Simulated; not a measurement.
**Au(111) / 4.5 Å / 5 layers Re(0001) / 4.5 Å / Au(111) under bias**

How does Au(111) / 4.5 Å / 5 layers Re(0001) / 4.5 Å / Au(111) conduct as the bias rises, and where does the voltage fall?

Method: plane-wave DFT, PBE, PAW files; density and current solved under bias between two reservoirs (Landauer), atoms on ideal sites; PAW set soft_1.

**1. The starting structure**

The cell holds 27 atoms: 22 Au and 5 Re. Cell: a = 2.884 Å, b = 2.884 Å, c = 78.264 Å, α = 90.0°, β = 90.0°, γ = 120.0°. It derives from Au and Re. Regions: left lead, 11 atoms (11 Au); right lead, 11 atoms (11 Au); film, 5 atoms (5 Re). Vacuum lies along c.

**2. With a voltage probe of 25 meV**

The density is solved on a 8×8 mesh with one point along the slab's normal, since vacuum closes the cell; the transmission takes a finer 14×14 mesh, because tunnelling weighs small parts of the zone. The current is taken at 300 K, and the energy step of 0.036 eV resolves that Fermi function; the density is filled with the wider smearing of 0.1 eV, which the coarser mesh needs. The outer part of each lead acts as a reservoir. The middle film gets a voltage probe: a level width of 0.025 eV and a Fermi level of its own, at which no net current enters it.

Contents of input.yaml:

```yaml
crystal:
  lattice:
    - [2.8837582304, 0.0, 0.0]
    - [-1.4418791152, 2.4974078859, 0.0]
    - [0.0, 0.0, 78.2638265487]
  atoms:
    - { symbol: Au, position: [0.0, 0.0, 0.089441065] }
    - { symbol: Au, position: [0.3333333333, 0.6666666667, 0.1195262121] }
    - { symbol: Au, position: [0.6666666667, 0.3333333333, 0.1496113593] }
    - { symbol: Au, position: [0.0, 0.0, 0.1796965064] }
    - { symbol: Au, position: [0.3333333333, 0.6666666667, 0.2097816535] }
    - { symbol: Au, position: [0.6666666667, 0.3333333333, 0.2398668006] }
    - { symbol: Au, position: [0.0, 0.0, 0.2699519477] }
    - { symbol: Au, position: [0.3333333333, 0.6666666667, 0.3000370948] }
    - { symbol: Au, position: [0.6666666667, 0.3333333333, 0.3301222419] }
    - { symbol: Au, position: [0.0, 0.0, 0.360207389] }
    - { symbol: Au, position: [0.3333333333, 0.6666666667, 0.3902925362] }
    - { symbol: Re, position: [0.6666666667, 0.3333333333, 0.4477903637] }
    - { symbol: Re, position: [0.3333333333, 0.6666666667, 0.4738951818] }
    - { symbol: Re, position: [0.6666666667, 0.3333333333, 0.5] }
    - { symbol: Re, position: [0.3333333333, 0.6666666667, 0.5261048182] }
    - { symbol: Re, position: [0.6666666667, 0.3333333333, 0.5522096363] }
    - { symbol: Au, position: [0.0, 0.0, 0.6097074638] }
    - { symbol: Au, position: [0.3333333333, 0.6666666667, 0.639792611] }
    - { symbol: Au, position: [0.6666666667, 0.3333333333, 0.6698777581] }
    - { symbol: Au, position: [0.0, 0.0, 0.6999629052] }
    - { symbol: Au, position: [0.3333333333, 0.6666666667, 0.7300480523] }
    - { symbol: Au, position: [0.6666666667, 0.3333333333, 0.7601331994] }
    - { symbol: Au, position: [0.0, 0.0, 0.7902183465] }
    - { symbol: Au, position: [0.3333333333, 0.6666666667, 0.8203034936] }
    - { symbol: Au, position: [0.6666666667, 0.3333333333, 0.8503886407] }
    - { symbol: Au, position: [0.0, 0.0, 0.8804737879] }
    - { symbol: Au, position: [0.3333333333, 0.6666666667, 0.910558935] }
kpoints:
  mp_grid: { grid: [8, 8, 1] }
hamiltonian:
  xc: pbe
  pseudopotentials: { kind: paw, paw: { folder: soft_1 } }
scf:
  occupations: { method: fermi_dirac, width: 0.1 }
  max_iter: 80
output:
  current_voltage:
    leads: [[4, 5], [20, 21]]
    bias: [0.5]
    kmesh: [14, 14]
    de: 0.036
    electrode_ends: [10, 16]
    voltage_probe: { sites: [11, 15], broadening: 0.025 }
  write_potential: true
  write_density: true
  volumetric_format: npy
```

The run is started by

```console
dft run input.yaml --threads 4 --pin off --max-ram 15360MiB --backend cpu --events-out ev --progress --plain --runs-dir out
```

Numbers of over 12 decimals in the logs are rounded to 6 here.

Log:

```text
Engine: dft, x86_64-unknown-linux-gnu
Pseudopotentials: kind: paw
Pseudopotential: Au, paw, valence charge 19, recommended cutoff 420 eV (normal), soft_1/Au.paw
Pseudopotential: Re, paw, valence charge 15, recommended cutoff 420 eV (normal), soft_1/Re.paw
Functional definition: PBE
  parameter kappa = 0.804
  parameter beta = 0.066725
  exchange = pbe_x(kappa = kappa, mu = beta*pi^2/3)
  correlation = pbe_c(beta = beta)
Crystal: 27 atoms, lattice volume = 563.650 Å³
Basis set: ecut = 420 eV, 10989 PW (Γ)
Bands: 296, of which v1, the nominal top of the filled ones, is band 247 counted from 1 (246 counted from 0)
Symmetry: 6 space group operations
Space group: P3m1 (ITA 156), of the structure as read, at distance tolerance 8.3e-5 Å
k-points: 10 of 64 (time reversal used)
Non-local potential: Au, projectors of the file, l = 0: 3, l = 1: 2, l = 2: 2, l = 3: 1
Non-local potential: Re, projectors of the file, l = 0: 3, l = 1: 2, l = 2: 2, l = 3: 1
PAW form: soft (Blöchl's): semilocal exchange-correlation on the pseudo side does not see the compensation charge
PAW one-centre angular grid: Au, 590 points (default); XC on 64 Gauss nodes
PAW one-centre angular grid: Re, 590 points (default); XC on 64 Gauss nodes
Initial wavefunctions: pseudopotential atomic-orbital guess
Functional: x = pbe(κ = 0.804, μ = 0.219515), c = pbe(β = 0.066725)
SCF iter   1: F=—  HF=-343689.786934 eV  |F-HF|=—  |Δ(HF+E_count)|=         —  Δρ=8.71e-2  dr2=5.06e3  ethr=3.10e-3  ⟨swp⟩=6.2  Hψ=11125  notcnv=0  defer=117
preconditioner: auto → LDOS  [metal: Δε(μ)=0.058 eV  Ē_g=8.238 eV  σ=0.100 eV  W_gap=0.14  n_scr=204 (ndim 8)  ℏωp=26.0 eV  f_vac=0.178  D(μ)=14.49/eV (n_scr^D=52)  β→1.0]
SCF iter   2: F=—  HF=-343675.738903 eV  |F-HF|=—  |Δ(HF+E_count)|=    1.40e1  Δρ=6.06e-2  dr2=1.34e2  ethr=3.10e-3  ⟨swp⟩=3.0  Hψ=6355  notcnv=0  defer=245
SCF iter   3: F=—  HF=-343669.139003 eV  |F-HF|=—  |Δ(HF+E_count)|=    6.60e0  Δρ=2.19e-2  dr2=2.03e2  ethr=3.10e-3  ⟨swp⟩=3.0  Hψ=6115  notcnv=1  defer=272
SCF iter   4: F=—  HF=-343668.166627 eV  |F-HF|=—  |Δ(HF+E_count)|=   9.72e-1  Δρ=8.07e-3  dr2=2.06e0  ethr=3.10e-3  ⟨swp⟩=2.1  Hψ=3786  notcnv=0  defer=263
SCF iter   5: F=—  HF=-343668.069495 eV  |F-HF|=—  |Δ(HF+E_count)|=   9.71e-2  Δρ=2.09e-3  dr2=6.31e-1  ethr=4.18e-4  ⟨swp⟩=1.8  Hψ=3289  notcnv=0  defer=263
SCF iter   6: F=—  HF=-343668.066612 eV  |F-HF|=—  |Δ(HF+E_count)|=   2.88e-3  Δρ=1.22e-3  dr2=8.87e-2  ethr=1.28e-4  ⟨swp⟩=1.9  Hψ=3187  notcnv=0  defer=263
SCF iter   7: F=—  HF=-343668.065076 eV  |F-HF|=—  |Δ(HF+E_count)|=   1.54e-3  Δρ=9.09e-4  dr2=1.46e-1  ethr=1.80e-5  ⟨swp⟩=2.0  Hψ=3804  notcnv=0  defer=263
SCF iter   8: F=—  HF=-343668.064438 eV  |F-HF|=—  |Δ(HF+E_count)|=   6.38e-4  Δρ=4.52e-4  dr2=1.10e-1  ethr=1.80e-5  ⟨swp⟩=1.8  Hψ=3106  notcnv=0  defer=263
SCF iter   9: F=—  HF=-343668.064151 eV  |F-HF|=—  |Δ(HF+E_count)|=   2.88e-4  Δρ=7.81e-5  dr2=6.37e-4  ethr=1.80e-5  ⟨swp⟩=1.5  Hψ=2977  notcnv=0  defer=263
SCF iter  10: F=—  HF=-343668.064025 eV  |F-HF|=—  |Δ(HF+E_count)|=   1.25e-4  Δρ=2.26e-5  dr2=1.56e-5  ethr=1.29e-7  ⟨swp⟩=2.0  Hψ=3806  notcnv=0  defer=263
SCF iter  11: F=—  HF=-343668.065086 eV  |F-HF|=—  |Δ(HF+E_count)|=   1.06e-3  Δρ=8.20e-6  dr2=2.17e-5  ethr=3.16e-9  ⟨swp⟩=2.0  Hψ=4141  notcnv=0  defer=263
SCF iter  12: F=—  HF=-343668.065086 eV  |F-HF|=—  |Δ(HF+E_count)|=   5.41e-9  Δρ=2.53e-6  dr2=1.26e-7  ethr=3.16e-9  ⟨swp⟩=1.0  Hψ=2697  notcnv=0  defer=263
SCF iter  13: F=-343668.065086 eV  HF=-343668.065086 eV  |F-HF|=1.48e-8  |Δ(HF+E_count)|=   2.71e-8  Δρ=1.04e-6  dr2=1.96e-8  ethr=2.03e-11  ⟨swp⟩=13.3  Hψ=12480  notcnv=0
SCF 1 converged in 13 iterations: F = -343668.065086 eV  dr2 = 1.96e-8
  greatest PAW one-centre occupation: 1.000 electrons in one spin orbital (limit 2), on the Au atom at site 16 (counted from 0), in its partial waves of l = 0
bias +0 V, iteration  1: dr2 2.08e-1 eV, mean Fermi level 15.8101 eV
bias +0 V, iteration  2: dr2 4.16e-3 eV, mean Fermi level 15.8057 eV
bias +0 V, iteration  3: dr2 7.84e-4 eV, mean Fermi level 15.8119 eV
bias +0 V, iteration  4: dr2 1.43e-5 eV, mean Fermi level 15.8102 eV
bias +0 V, iteration  5: dr2 1.16e-6 eV, mean Fermi level 15.8107 eV
bias +0 V, iteration  6: dr2 1.50e-7 eV, mean Fermi level 15.8108 eV
bias +0 V, iteration  7: dr2 2.66e-8 eV, mean Fermi level 15.8109 eV
transmission: 125 of 1248 steps passed
transmission: 250 of 1248 steps passed
[...]
transmission: 1248 of 1248 steps passed
bias +0.5 V, iteration  1: dr2 1.51e2 eV, mean Fermi level 15.8215 eV
bias +0.5 V, iteration  2: dr2 1.78e1 eV, mean Fermi level 15.8145 eV
bias +0.5 V, iteration  3: dr2 1.81e-1 eV, mean Fermi level 15.8091 eV
bias +0.5 V, iteration  4: dr2 5.40e-4 eV, mean Fermi level 15.8104 eV
bias +0.5 V, iteration  5: dr2 1.69e-4 eV, mean Fermi level 15.8098 eV
bias +0.5 V, iteration  6: dr2 3.33e-5 eV, mean Fermi level 15.8101 eV
bias +0.5 V, iteration  7: dr2 2.75e-6 eV, mean Fermi level 15.8100 eV
bias +0.5 V, iteration  8: dr2 2.99e-7 eV, mean Fermi level 15.8100 eV
bias +0.5 V, iteration  9: dr2 2.79e-8 eV, mean Fermi level 15.8100 eV
transmission: 128 of 1272 steps passed
transmission: 256 of 1272 steps passed
[...]
transmission: 1272 of 1272 steps passed
bias +0.5 V, iteration  1: dr2 5.26e-1 eV, mean Fermi level 15.8213 eV
bias +0.5 V, iteration  2: dr2 6.04e-3 eV, mean Fermi level 15.8129 eV
bias +0.5 V, iteration  3: dr2 3.29e-3 eV, mean Fermi level 15.8140 eV
bias +0.5 V, iteration  4: dr2 4.07e-5 eV, mean Fermi level 15.8132 eV
bias +0.5 V, iteration  5: dr2 8.35e-6 eV, mean Fermi level 15.8133 eV
bias +0.5 V, iteration  6: dr2 2.18e-7 eV, mean Fermi level 15.8132 eV
bias +0.5 V, iteration  7: dr2 1.37e-8 eV, mean Fermi level 15.8132 eV
transmission: 128 of 1272 steps passed
transmission: 256 of 1272 steps passed
[...]
transmission: 1272 of 1272 steps passed
bias +0.5 V, iteration  1: dr2 1.14e-1 eV, mean Fermi level 15.8080 eV
bias +0.5 V, iteration  2: dr2 2.80e-3 eV, mean Fermi level 15.8116 eV
bias +0.5 V, iteration  3: dr2 8.41e-4 eV, mean Fermi level 15.8113 eV
bias +0.5 V, iteration  4: dr2 1.86e-5 eV, mean Fermi level 15.8117 eV
bias +0.5 V, iteration  5: dr2 2.20e-6 eV, mean Fermi level 15.8116 eV
bias +0.5 V, iteration  6: dr2 3.48e-8 eV, mean Fermi level 15.8117 eV
transmission: 128 of 1272 steps passed
transmission: 256 of 1272 steps passed
[...]
transmission: 1272 of 1272 steps passed
WARN: The output density's exchange-correlation potential varies sharply where the density is thin. Do not read a vacuum level from v_tot or v_xc, or from such a field of the output density. On a cell that repeats whose density bears no net charge and no dipole along the vacuum's axis use v_es (v_loc + v_h of the components); under efield.dipole_correction with no amplitude use v_es + v_field, which holds any externa [...]
SCF converged after 13 iterations
Free energy (F): -343668.065086 eV
Harris-Foulkes:  -343668.065086 eV  (|F-HF|=1.48e-8)
Internal energy: -343667.544554 eV  (E = F + TS)
E sigma→0 (E₀):  -343667.804820 eV
Entropy (-TS):   -0.520532 eV (-19.279 meV/atom)
Fermi energy:    15.803683 eV
--- Per-component energies (eV) ---
  E_band       = -7516.215910
  E_kinetic    = 15327.436914
  E_local      = -658163.235925  (includes V_loc(G=0)·N_el)
  E_nonlocal   = 2561.978748
  E_hartree    = 324715.162613
  E_xc         = -6515.729898
  E_vxc        = -7198.049780  (∫ρ·V_xc dr)
  E_paw        = -257619.735375  (= ΣΔE_a)
  E_vpaw       = -9474.670654  (= ΣTr[D̂ρ^β])
  E_aug_tail   = 0.037734  (compensation charges beyond the density's cutoff)
  E_ewald      = 236026.540634
  E_smearing   = -0.520532  (= −TS)
  E_closure    = 0.000000  (closes the sum)
  Σ components = -343668.065086   (vs F -343668.065086, Δ=0.00e0)
--- Band table (eV; the first three rows and the last of 10) ---
  k-point 0: bands = [... 243 lower, 13.8203, 13.8203, 13.9050, 13.9343, 14.0740, 14.0740, 14.2337, 14.3568, ... 45 higher]
  k-point 1: bands = [... 243 lower, 14.0220, 14.0609, 14.2488, 14.4144, 14.5055, 14.5171, 14.5438, 14.6562, ... 45 higher]
  k-point 2: bands = [... 243 lower, 14.3883, 14.4054, 14.4572, 14.7357, 15.0347, 15.1047, 15.1577, 15.2372, ... 45 higher]
  k-point 9: bands = [... 243 lower, 17.9220, 17.9223, 18.0266, 18.0548, 18.1682, 18.1684, 18.2440, 18.2457, ... 45 higher]
--- Current–voltage curve ---
  leads      : [4, 5] from 7.00 to 30.55 and [20, 21] from 47.72 to 71.26 Å, reservoirs outside 21.98 and 56.28
  electrodes : end at 30.55 and 47.72 Å
  density    : 317 bands, filled at a thermal energy of 1.000e-1 eV; current at 300 K
  bias (V)   current (A)   every other point   every other energy   edges, levels   drop (V)   electrons moved   misfit (meV)   iterations
        +0      0.0000e0            0.0000e0             0.0000e0        0.0000e0     +0.000            0.00e0           48.8   7
      +0.5     2.4571e-6           2.5474e-6            2.4595e-6      1.0432e-12     +0.467           4.27e-3           50.2   22
  At 0 V the conductance is 4.0214e-6 S, 5.5838e13 S/m².
```

Elapsed: 4.3 min, on 4 threads of Intel Xeon 6975P-C (Granite Rapids), shared host; peak memory 4.1 GiB; 16 min of CPU time.

In the SCF lines HF is the Harris–Foulkes energy and dr2 the Hartree energy of the density residual, in eV; the loop may stop once dr2 is under the threshold and the program's other checks hold. Hψ counts applications of the Hamiltonian.

This step gave:

```
free energy                               : -343668.0651 eV
energy at zero smearing                   : -343667.8048 eV
Fermi energy                              : 15.80 eV
conductance at 0 V                        : 5.58e13 S/m²
conductance at 0 V per cell               : 0.05190 G₀
current at 0.5 V                          : 2.46e-6 A
voltage drop at 0.5 V                     : 0.4671 V
cell area                                 : 7.202 Å²
I/V at the lowest positive bias, per cell : 0.06343 G₀
```

Cell area 7.202 Å². Table of current through one cell, I by bias:

| bias (V) | current through one cell, I (μA) |
| --- | --- |
| 0.000 | 0 |
| 0.500 | 2.46 |

Curves for up to five of the biases; the window between the two Fermi levels is ±V/2. Transmission per spin, zone mean against energy, zero at the mean Fermi level; read off at these points:

| energy (eV) | 0 V | 0.5 V |
| --- | --- | --- |
| -0.540 | - | 0.0588 |
| -0.504 | - | 0.0485 |
| -0.468 | - | 0.0394 |
| -0.432 | - | 0.0312 |
| -0.396 | - | 0.0310 |
| -0.360 | - | 0.0332 |
| -0.324 | - | 0.0250 |
| -0.288 | 0.0393 | 0.0205 |
| -0.252 | 0.0364 | 0.0192 |
| -0.216 | 0.0319 | 0.0226 |
| -0.180 | 0.0230 | 0.0183 |
| -0.144 | 0.0118 | 0.00827 |
| -0.108 | 0.0111 | 0.0155 |
| -0.072 | 0.0196 | 0.0196 |
| -0.036 | 0.0220 | 0.0240 |
| 0.000 | 0.0280 | 0.0291 |
| 0.036 | 0.0315 | 0.0327 |
| 0.072 | 0.0362 | 0.0388 |
| 0.108 | 0.0455 | 0.0498 |
| 0.144 | 0.0580 | 0.0618 |
| 0.180 | 0.0671 | 0.0672 |
| 0.216 | 0.0688 | 0.0672 |
| 0.252 | 0.0687 | 0.0678 |
| 0.288 | 0.0703 | 0.0679 |
| 0.324 | - | 0.0685 |
| 0.360 | - | 0.0736 |
| 0.396 | - | 0.0820 |
| 0.432 | - | 0.0908 |
| 0.468 | - | 0.0951 |
| 0.504 | - | 0.0932 |
| 0.540 | - | 0.0849 |

Table of open channels of the leads at 0 V, zone mean by energy, zero at the Fermi level:

| energy (eV) | channels left | channels right |
| --- | --- | --- |
| -0.288 | 0.781 | 0.781 |
| -0.252 | 0.842 | 0.842 |
| -0.216 | 0.842 | 0.842 |
| -0.180 | 0.842 | 0.842 |
| -0.144 | 0.811 | 0.811 |
| -0.108 | 0.811 | 0.811 |
| -0.072 | 0.811 | 0.811 |
| -0.036 | 0.811 | 0.811 |
| 0.000 | 0.811 | 0.811 |
| 0.036 | 0.811 | 0.811 |
| 0.072 | 0.811 | 0.811 |
| 0.108 | 0.811 | 0.811 |
| 0.144 | 0.811 | 0.811 |
| 0.180 | 0.811 | 0.811 |
| 0.216 | 0.811 | 0.811 |
| 0.252 | 0.811 | 0.811 |
| 0.288 | 0.811 | 0.811 |

Table of Hartree potential energy less that at 0 V, planar mean, 0.5 V by z:

| z (Å) | Hartree potential energy less that at 0 V, planar mean, 0.5 V (eV) |
| --- | --- |
| 0.0 | -7.2e-4 |
| 2.5 | 0.112 |
| 5.0 | 0.219 |
| 7.5 | 0.247 |
| 10.0 | 0.248 |
| 12.5 | 0.245 |
| 15.0 | 0.240 |
| 17.5 | 0.235 |
| 20.0 | 0.233 |
| 22.5 | 0.233 |
| 25.0 | 0.234 |
| 27.5 | 0.240 |
| 30.0 | 0.231 |
| 32.5 | 0.148 |
| 35.0 | -0.0111 |
| 37.5 | -0.0118 |
| 40.0 | -0.0137 |
| 42.5 | -0.0219 |
| 45.0 | -0.0392 |
| 47.5 | -0.226 |
| 50.0 | -0.241 |
| 52.5 | -0.236 |
| 55.0 | -0.235 |
| 57.5 | -0.235 |
| 60.0 | -0.235 |
| 62.5 | -0.238 |
| 65.0 | -0.242 |
| 67.5 | -0.244 |
| 70.0 | -0.245 |
| 72.5 | -0.240 |
| 75.0 | -0.147 |
| 77.5 | -0.0351 |

The biased cycles converged, and the potential of a lead differs from one period to the next by at most 50 meV, more than the few hundredths of an eV wanted.

By hand: at 0.5 V the transmission averages 0.0350 per spin between −V/2 and V/2, so I ≈ G0 T V = 7.748×10⁻⁵ S × 0.0350 × 0.5 V = 1.4e-6 A, against 2.5e-6 A from the program's sum. The listed transmission is the coherent part alone; the rest of the current passes by way of the voltage probe.

(Continued in part 2 of 2.)

[Logs are printed without paths, hosts, clocks, repeated set-up lines and the standing remarks that a program may print on its own settings, such as how far it seeks lower states.]

[Hosts, paths, dates, database ids (printed as entryN), source tags and the programs' standing remarks are cut or masked in the printed files.]
